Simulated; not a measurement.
## Simulated STM of Co monolayer on Cr(100), started antiferromagnetic

Wanted: filled- and empty-state images of Co monolayer on Cr(100), started antiferromagnetic.

Main program and level: unnamed code; plane-wave DFT, PBE, built-in PAW, in the first sound run; inputs show where later runs differ.

This is a report of a sequence of runs, with most program output left out.

## (1) Starting point

The cell holds 12 atoms: 10 Cr and 2 Co. Cell: a = 4.073 Å, b = 4.073 Å, c = 24.119 Å, α = 90.0°, β = 90.0°, γ = 90.0°. Vacuum lies along c.

## (2) Relaxation

The structure is relaxed first, because levels and dipoles at a surface follow the positions of the outer atoms.

Input file input.yaml:

```yaml
crystal:
  lattice:
    - [4.0729350596, 0.0, 0.0]
    - [0.0, 4.0729350596, 0.0]
    - [0.0, 0.0, 24.1191942446]
  atoms:
    - { symbol: Cr, position: [0.0, 0.5, 0.3524164163], spin: 2.0 }
    - { symbol: Cr, position: [0.5, 0.0, 0.3524164163], spin: 2.0 }
    - { symbol: Cr, position: [0.0, 0.0, 0.4121199033], spin: -2.0 }
    - { symbol: Cr, position: [0.5, 0.5, 0.4121199033], spin: -2.0 }
    - { symbol: Cr, position: [0.0, 0.5, 0.4718233903], spin: 2.0 }
    - { symbol: Cr, position: [0.5, 0.0, 0.4718233903], spin: 2.0 }
    - { symbol: Cr, position: [0.0, 0.0, 0.5315268773], spin: -2.0 }
    - { symbol: Cr, position: [0.5, 0.5, 0.5315268773], spin: -2.0 }
    - { symbol: Cr, position: [0.0, 0.5, 0.5912303643], spin: 2.0 }
    - { symbol: Cr, position: [0.5, 0.0, 0.5912303643], spin: 2.0 }
    - { symbol: Co, position: [0.0, 0.0, 0.6475835837], spin: 3.0 }
    - { symbol: Co, position: [0.5, 0.5, 0.6475835837], spin: -3.0 }
magnetization:
  spin_polarized: true
kpoints:
  mp_grid: { grid: [7, 7, 1] }
hamiltonian:
  xc: pbe
scf:
  occupations: { method: fermi_dirac, width: 0.1 }
  convergence: { dr2_threshold: 1.0e-08 }
efield:
  axis: 3
  dipole_correction: true
  ramp_position: 0.97
  ramp_width: 0.06
relax:
  f_tol: 0.015
  max_steps: 90
  constraints: [{ sites: [0, 1, 2, 3] }]
output:
  write_potential: true
  write_density: true
  volumetric_format: npy
```

On the command line:

```console
> dft run input.yaml --threads 4 --pin off --max-ram 6144MiB --backend cpu --events-out ev --progress --plain --runs-dir out
```

Run time: 2.4 min. Hardware: 4 threads of AMD EPYC 9R14 (Zen 4), shared host; peak memory 1.7 GiB.

The steps of the relaxation:

```csv
step,energy less that of the first step (eV),largest force component (eV/Å)
1,0.0000,0.7072
2,-0.0637,0.4249
3,-0.0889,0.1084
4,-0.0903,0.0372
5,-0.0904,0.0055
```

Forces are held to the 8 operations that the run works with; a distortion that breaks them can't arise in this run.

The atoms that moved most (Å):

```csv
atom,dx,dy,dz,length
Co12,0.000,0.000,-0.164,0.164
Co11,0.000,0.000,-0.106,0.106
Cr8,0.000,0.000,-0.024,0.024
Cr10,0.000,0.000,-0.017,0.017
Cr9,0.000,0.000,-0.017,0.017
Cr5,0.000,0.000,0.017,0.017
Cr6,0.000,0.000,0.017,0.017
Cr7,0.000,0.000,-0.012,0.012
```

Final coordinates:

```cif
data_structure
_symmetry_space_group_name_H-M 'P 1'
_symmetry_Int_Tables_number 1
_cell_length_a 4.0729
_cell_length_b 4.0729
_cell_length_c 24.1192
_cell_angle_alpha 90.000
_cell_angle_beta 90.000
_cell_angle_gamma 90.000
_cell_volume 400.11
loop_
_atom_site_label
_atom_site_type_symbol
_atom_site_fract_x
_atom_site_fract_y
_atom_site_fract_z
_atom_site_occupancy
Cr1 Cr 0.00000 0.50000 0.35242 1
Cr2 Cr 0.50000 0.00000 0.35242 1
Cr3 Cr 0.00000 0.00000 0.41212 1
Cr4 Cr 0.50000 0.50000 0.41212 1
Cr5 Cr 0.00000 0.50000 0.47253 1
Cr6 Cr 0.50000 0.00000 0.47253 1
Cr7 Cr 0.00000 0.00000 0.53103 1
Cr8 Cr 0.50000 0.50000 0.53052 1
Cr9 Cr 0.00000 0.50000 0.59051 1
Cr10 Cr 0.50000 0.00000 0.59051 1
Co11 Co 0.00000 0.00000 0.64317 1
Co12 Co 0.50000 0.50000 0.64077 1
```

This step gave:

```yaml
energy_at_zero_smearing: -44023.3659 eV
total_moment: 4.253 μB
work_function_upper_face: 4.521 eV
work_function_lower_face: 3.739 eV
dipole_along_the_normal: -0.07162 e·Å
step_between_the_vacuum_levels: 0.7813 eV
```

Site moment by atom:

```csv
atom,site moment (μB)
Cr1,2.58
Cr2,2.58
Cr3,-1.47
Cr4,-1.47
Cr5,0.98
Cr6,0.98
Cr7,-0.75
Cr8,-0.91
Cr9,0.50
Cr10,0.50
Co11,1.37
Co12,-1.41
```

The relaxation took 5 steps and lowered the energy by 0.090 eV; the largest force on the free atoms ends at 0.0055 eV/Å.

The work function of the upper face is 4.52 eV.

## (3) Band densities for the images

This step: plane-wave DFT, PBE, built-in PAW; Tersoff-Hamann images.

In the Tersoff-Hamann model the current follows the density of the states between the Fermi level and the bias, at the tip's place. That density is a faint tail, so the mesh is dense, empty bands are added and converged tightly, and narrow windows give the spectrum.

Input file input.yaml:

```yaml
crystal:
  lattice:
    - [4.0729350596, 0.0, 0.0]
    - [0.0, 4.0729350596, 0.0]
    - [0.0, 0.0, 24.1191942446]
  atoms:
    - { symbol: Cr, position: [0.0, 0.5, 0.3524164163], spin: 2.0 }
    - { symbol: Cr, position: [0.5, 0.0, 0.3524164163], spin: 2.0 }
    - { symbol: Cr, position: [0.0, 0.0, 0.4121199033], spin: -2.0 }
    - { symbol: Cr, position: [0.5, 0.5, 0.4121199033], spin: -2.0 }
    - { symbol: Cr, position: [0.0, 0.5, 0.4725347268], spin: 2.0 }
    - { symbol: Cr, position: [0.5, 0.0, 0.4725347268], spin: 2.0 }
    - { symbol: Cr, position: [0.0, 0.0, 0.5310307924], spin: -2.0 }
    - { symbol: Cr, position: [0.5, 0.5, 0.5305194828], spin: -2.0 }
    - { symbol: Cr, position: [0.0, 0.5, 0.5905067605], spin: 2.0 }
    - { symbol: Cr, position: [0.5, 0.0, 0.5905067605], spin: 2.0 }
    - { symbol: Co, position: [0.0, 0.0, 0.6431717491], spin: 3.0 }
    - { symbol: Co, position: [0.5, 0.5, 0.6407730808], spin: -3.0 }
magnetization:
  spin_polarized: true
kpoints:
  mp_grid: { grid: [16, 16, 1] }
hamiltonian:
  xc: pbe
scf:
  occupations: { method: fermi_dirac, width: 0.05 }
  convergence: { dr2_threshold: 1.0e-09 }
  n_extra_bands: 25
efield:
  axis: 3
  dipole_correction: true
  ramp_position: 0.97
  ramp_width: 0.06
output:
  band_densities:
    - { e_range: [-0.1, 0] }
    - { e_range: [-0.5, 0] }
    - { e_range: [-1.0, 0] }
    - { e_range: [0, 0.1] }
    - { e_range: [0, 0.5] }
    - { e_range: [0, 1.0] }
    - { e_range: [-2.0, -1.8] }
    - { e_range: [-1.8, -1.6] }
    - { e_range: [-1.6, -1.4] }
    - { e_range: [-1.4, -1.2] }
    - { e_range: [-1.2, -1.0] }
    - { e_range: [-1.0, -0.8] }
    - { e_range: [-0.8, -0.6] }
    - { e_range: [-0.6, -0.4] }
    - { e_range: [-0.4, -0.2] }
    - { e_range: [-0.2, 0.0] }
    - { e_range: [0.0, 0.2] }
    - { e_range: [0.2, 0.4] }
    - { e_range: [0.4, 0.6] }
    - { e_range: [0.6, 0.8] }
    - { e_range: [0.8, 1.0] }
    - { e_range: [1.0, 1.2] }
    - { e_range: [1.2, 1.4] }
    - { e_range: [1.4, 1.6] }
    - { e_range: [1.6, 1.8] }
    - { e_range: [1.8, 2.0] }
  band_residual_tolerance: 0.0001
  dos: { projected: true, e_range: [-5, 4] }
  write_potential: true
  write_density: true
  volumetric_format: npy
```

It took 4.9 min on 4 threads; peak memory 4.2 GiB; 19 min of CPU time.

Numbers from this step:

```yaml
energy_at_zero_smearing: -44023.3801 eV
total_moment: 4.246 μB
work_function_upper_face: 4.523 eV
work_function_lower_face: 3.719 eV
dipole_along_the_normal: -0.07370 e·Å
decay_constant_at_minus_0p1_v: 1.106 Å⁻¹
decay_constant_at_minus_0p5_v: 1.151 Å⁻¹
decay_constant_at_minus_1_v: 1.175 Å⁻¹
decay_constant_at_plus_0p1_v: 1.130 Å⁻¹
decay_constant_at_plus_0p5_v: 1.099 Å⁻¹
decay_constant_at_plus_1_v: 1.101 Å⁻¹
step_between_the_vacuum_levels: 0.8040 eV
```

Tip height over the top atom over a1 and a2. Constant current at the density 8.495e-05 e/Å^3, sample bias +0.5 V.

Ten even steps from '0' (3.463 Å) to '9' (3.544 Å), each cell a mean:
```
999887654321100000112345678899
999877654322100000122345677899
888776654332111111123345667788
777666554433222222233445566677
666555544433333333333444555566
444444444444444444444444444444
333333344444555555544444333333
222223334455556665555443332222
011112334455666666655443321111
000012234556667776665543221000
000012234556677777665543221000
000012234556677777665543221000
001112234456666666665443221110
111222334455566666555443322211
233333344445555555554444333333
444444444444444444444444444444
555555444433333333333444455555
776665554433222222233445556667
887776554332211111223345567778
998877654322110001122345677889
999887654321100000112345678899
999987654321100000112345678999
```
Columns: a1 from 0 to 0.967; rows upwards: a2 from 0 to 0.967.

Tip height over the top atom over a1 and a2. Constant current at the density 6.860e-05 e/Å^3, sample bias +0.5 V, tip polarisation 0.4 along the up spin.

Values in Å, 12 rows by 16 columns, each cell a mean:
```
3.48 3.48 3.48 3.47 3.47 3.47 3.46 3.46 3.46 3.46 3.46 3.47 3.47 3.48 3.48 3.48
3.48 3.48 3.48 3.48 3.48 3.48 3.48 3.48 3.48 3.48 3.48 3.48 3.48 3.48 3.48 3.48
3.47 3.47 3.48 3.49 3.50 3.51 3.51 3.52 3.52 3.52 3.51 3.50 3.49 3.48 3.48 3.47
3.46 3.47 3.48 3.50 3.51 3.53 3.54 3.55 3.55 3.55 3.54 3.52 3.51 3.49 3.48 3.47
3.46 3.47 3.48 3.50 3.53 3.55 3.56 3.57 3.58 3.57 3.56 3.54 3.52 3.49 3.47 3.46
3.46 3.47 3.48 3.51 3.53 3.56 3.57 3.58 3.59 3.58 3.57 3.55 3.52 3.50 3.47 3.46
3.46 3.47 3.48 3.51 3.53 3.55 3.57 3.58 3.58 3.58 3.56 3.54 3.52 3.50 3.47 3.46
3.46 3.47 3.48 3.50 3.52 3.54 3.56 3.57 3.57 3.56 3.55 3.53 3.51 3.49 3.47 3.46
3.47 3.47 3.48 3.49 3.51 3.52 3.53 3.54 3.54 3.53 3.53 3.51 3.50 3.49 3.48 3.47
3.47 3.48 3.48 3.48 3.49 3.50 3.50 3.50 3.50 3.50 3.50 3.49 3.49 3.48 3.48 3.47
3.48 3.48 3.48 3.48 3.48 3.47 3.47 3.47 3.47 3.47 3.47 3.47 3.48 3.48 3.48 3.48
3.48 3.48 3.48 3.47 3.47 3.46 3.46 3.46 3.46 3.46 3.46 3.47 3.47 3.47 3.48 3.48
```
Columns: a1 from 0 to 0.967; rows upwards: a2 from 0 to 0.967.

Tip height over the top atom over a1 and a2. Constant current at the density 1.317e-05 e/Å^3, sample bias -0.1 V.

Values in Å, 12 rows by 16 columns, each cell a mean:
```
3.520 3.517 3.510 3.501 3.491 3.480 3.471 3.465 3.464 3.468 3.475 3.485 3.496 3.506 3.514 3.518
3.512 3.510 3.506 3.500 3.494 3.488 3.482 3.479 3.478 3.480 3.484 3.490 3.497 3.503 3.508 3.511
3.497 3.497 3.498 3.498 3.499 3.500 3.500 3.500 3.500 3.500 3.500 3.499 3.499 3.498 3.498 3.497
3.482 3.484 3.489 3.496 3.504 3.511 3.517 3.521 3.522 3.519 3.515 3.508 3.500 3.493 3.487 3.483
3.468 3.472 3.482 3.495 3.508 3.521 3.531 3.538 3.539 3.535 3.527 3.516 3.502 3.488 3.477 3.470
3.461 3.467 3.478 3.494 3.511 3.526 3.538 3.545 3.546 3.542 3.533 3.519 3.503 3.486 3.472 3.463
3.463 3.468 3.479 3.494 3.510 3.525 3.536 3.543 3.544 3.540 3.531 3.518 3.503 3.487 3.473 3.465
3.473 3.476 3.484 3.495 3.507 3.518 3.527 3.532 3.533 3.530 3.523 3.513 3.502 3.490 3.480 3.474
3.488 3.490 3.493 3.497 3.502 3.507 3.510 3.513 3.513 3.512 3.509 3.505 3.500 3.495 3.491 3.489
3.503 3.503 3.501 3.499 3.497 3.495 3.493 3.491 3.491 3.492 3.494 3.496 3.498 3.500 3.502 3.503
3.516 3.513 3.508 3.501 3.492 3.484 3.477 3.472 3.471 3.474 3.480 3.488 3.496 3.504 3.511 3.514
3.521 3.518 3.511 3.502 3.490 3.479 3.469 3.463 3.461 3.465 3.473 3.484 3.495 3.506 3.515 3.520
```
Columns: a1 from 0 to 0.967; rows upwards: a2 from 0 to 0.967.

Tip height over the top atom over a1 and a2. Constant current at the density 8.599e-05 e/Å^3, sample bias -0.5 V.

Ten even steps from '_' (3.47 Å) to '@' (3.57 Å), each cell a mean:
```
..................__________________________................
........................______________......................
............................................................
..............::::::::::::----------::::::::::::............
............::::::------==============------::::::..........
____......::::----====++++++++++++++++++====----::::......__
______....::----==++++****##########****++++==----::....____
______....::--====++**####%%%%%%%%%%####**++====--::....____
______....::--==++**####%%%%@@@@@@%%%%####**++==--::....____
______....::--==++**##%%%%@@@@@@@@@@%%%%##**++==--::....____
______....::--==++**##%%@@@@@@@@@@@@@@%%##**++==--::....____
______....::--==++**##%%@@@@@@@@@@@@@@%%##**++==--::....____
______....::--==++**##%%%%@@@@@@@@@@%%%%##**++==--::....____
______....::--==++++**####%%%%%%%%%%####**++++==--::....____
______....::----==++++****##########****++++==----::....____
____......::::----====++++**********++++====----::::......__
..........::::::------==================------::::::........
............::::::::::------------------::::::::::..........
....................::::::::::::::::::::::..................
............................................................
..................__________________________................
................______________________________..............
```
Columns: a1 from 0 to 0.967; rows upwards: a2 from 0 to 0.967.

Density over a1 and a2. Constant height 3.5 Å over the top atom, sample bias -1 V.

Ten even steps from '_' (1.05 × 1e-4 e/Å³) to '@' (1.26 × 1e-4 e/Å³), each cell a mean:
```
========------::::....__________________....::::------======
========------::::......______________......::::------======
--------------::::::::..................::::::::------------
--------------::::::::::::::::::::::::::::::::::------------
::::::::::::--------------------------------------::::::::::
::::::::::::------======++++++++++++++======------::::::::::
........::::----====++++**************++++====----::::......
____....::::----==++****######%%######****++==----::::....__
______....::--==++++**##%%%%%%@@%%%%%%##**++++==--::....____
________..::--==++**##%%%%@@@@@@@@@@%%%%##**++==--::..______
________..::--==++**##%%@@@@@@@@@@@@@@%%##**++==--::..______
________..::--==++**##%%%%@@@@@@@@@@%%%%##**++==--::..______
______....::--==++****##%%%%@@@@@@%%%%##****++==--::....____
____......::--====++**####%%%%%%%%%%####**++====--::......__
........::::----====++******######******++====----::::......
....::::::::------====++++++++++++++++++====------::::::::..
::::::::::::------------==============------------::::::::::
------------------::::::::::::::::::::::::::----------------
--------------::::::::::..............::::::::::------------
======--------::::::......__________......::::::--------====
========------::::....__________________....::::------======
========------::::....__________________....::::------======
```
Columns: a1 from 0 to 0.967; rows upwards: a2 from 0 to 0.967.

The local density of states 4 A over the top atom by energy, zero at the Fermi level; values in e/(Å³ eV):

```csv
energy (eV),mean over the cell,over the first top atom,over the second top atom,over Co (atom 11),over Cr (atom 9)
-1.90,4.3e-6,4.3e-6,3.6e-6,4.3e-6,4.6e-6
-1.70,9.6e-6,9.3e-6,9.0e-6,9.3e-6,1.0e-5
-1.50,1.6e-5,1.7e-5,1.5e-5,1.7e-5,1.6e-5
-1.30,1.3e-5,1.4e-5,1.3e-5,1.4e-5,1.3e-5
-1.10,2.2e-5,2.4e-5,2.2e-5,2.4e-5,2.2e-5
-0.90,1.3e-5,1.3e-5,1.3e-5,1.3e-5,1.3e-5
-0.70,1.5e-5,1.7e-5,1.4e-5,1.7e-5,1.5e-5
-0.50,2.4e-5,2.8e-5,2.5e-5,2.8e-5,2.3e-5
-0.30,6.2e-5,5.9e-5,7.1e-5,5.9e-5,6.0e-5
-0.10,5.9e-5,5.7e-5,6.5e-5,5.7e-5,5.7e-5
-0.05,4.4e-5,4.5e-5,4.7e-5,4.5e-5,4.2e-5
0.05,3.1e-5,2.6e-5,3.8e-5,2.6e-5,2.9e-5
0.10,6.2e-5,5.7e-5,7.3e-5,5.7e-5,5.9e-5
0.30,4.5e-5,4.3e-5,5.1e-5,4.3e-5,4.3e-5
0.50,4.8e-5,6.9e-5,3.4e-5,6.9e-5,4.5e-5
0.70,2.2e-5,2.4e-5,2.6e-5,2.4e-5,1.9e-5
0.90,4.0e-5,5.3e-5,3.5e-5,5.3e-5,3.6e-5
1.10,3.3e-5,3.6e-5,3.4e-5,3.6e-5,3.1e-5
1.30,7.7e-5,8.3e-5,7.3e-5,8.3e-5,7.5e-5
1.50,5.1e-5,5.8e-5,4.8e-5,5.8e-5,4.9e-5
1.70,1.1e-4,1.1e-4,1.2e-4,1.1e-4,1.1e-4
```

The spin polarisation of the vacuum states at 4 A by energy, zero at the Fermi level:

```csv
energy (eV),mean over the cell,over the first top atom,over the second top atom,over Co (atom 11),over Cr (atom 9)
-1.90,-0.0647,0.0516,-0.167,0.0516,-0.0741
-1.70,-0.0363,0.00362,-0.0902,0.00362,-0.0303
-1.50,0.203,0.280,0.146,0.280,0.191
-1.30,0.0288,0.301,-0.235,0.301,0.0226
-1.10,0.0917,0.293,-0.104,0.293,0.0838
-0.90,-0.120,0.179,-0.441,0.179,-0.113
-0.70,0.118,0.648,-0.522,0.648,0.126
-0.50,0.0120,0.731,-0.797,0.731,0.0108
-0.30,0.474,0.833,0.160,0.833,0.482
-0.10,0.355,0.484,0.241,0.484,0.356
-0.05,0.0981,0.241,-0.0301,0.241,0.0945
0.05,0.191,0.0523,0.297,0.0523,0.186
0.10,-0.405,-0.605,-0.227,-0.605,-0.418
0.30,-0.439,-0.678,-0.163,-0.678,-0.483
0.50,-0.676,-0.890,-0.167,-0.890,-0.712
0.70,-0.155,-0.701,0.365,-0.701,-0.167
0.90,-0.231,-0.504,0.139,-0.504,-0.213
1.10,-0.317,-0.433,-0.173,-0.433,-0.329
1.30,0.0902,0.0644,0.0880,0.0644,0.104
1.50,-0.0432,-0.00454,-0.132,-0.00454,-0.0247
1.70,-0.431,-0.370,-0.472,-0.370,-0.439
```

States from -0.5 to 0 eV. The planar mean of the window's density by height over the top atom:

```csv
height over the top atom (Å),planar mean of the window's density (e/Å³)
1.50,0.00634
1.75,0.00390
2.00,0.00232
2.25,0.00137
2.50,8.0e-4
2.75,4.6e-4
3.00,2.6e-4
3.25,1.5e-4
3.50,8.6e-5
3.75,4.9e-5
4.00,2.7e-5
4.25,1.5e-5
4.50,8.6e-6
4.75,4.8e-6
5.00,2.7e-6
5.25,1.5e-6
5.50,8.2e-7
5.75,4.6e-7
6.00,2.5e-7
6.25,1.4e-7
6.50,7.8e-8
6.75,4.3e-8
7.00,2.4e-8
```

(Continued in part 2 of 2.)

[Logs are printed without paths, hosts, clocks, repeated set-up lines and the standing remarks that a program may print on its own settings, such as how far it seeks lower states.]

[Hosts, paths, dates, database ids (printed as entryN), source tags and the programs' standing remarks are cut or masked in the printed files.]
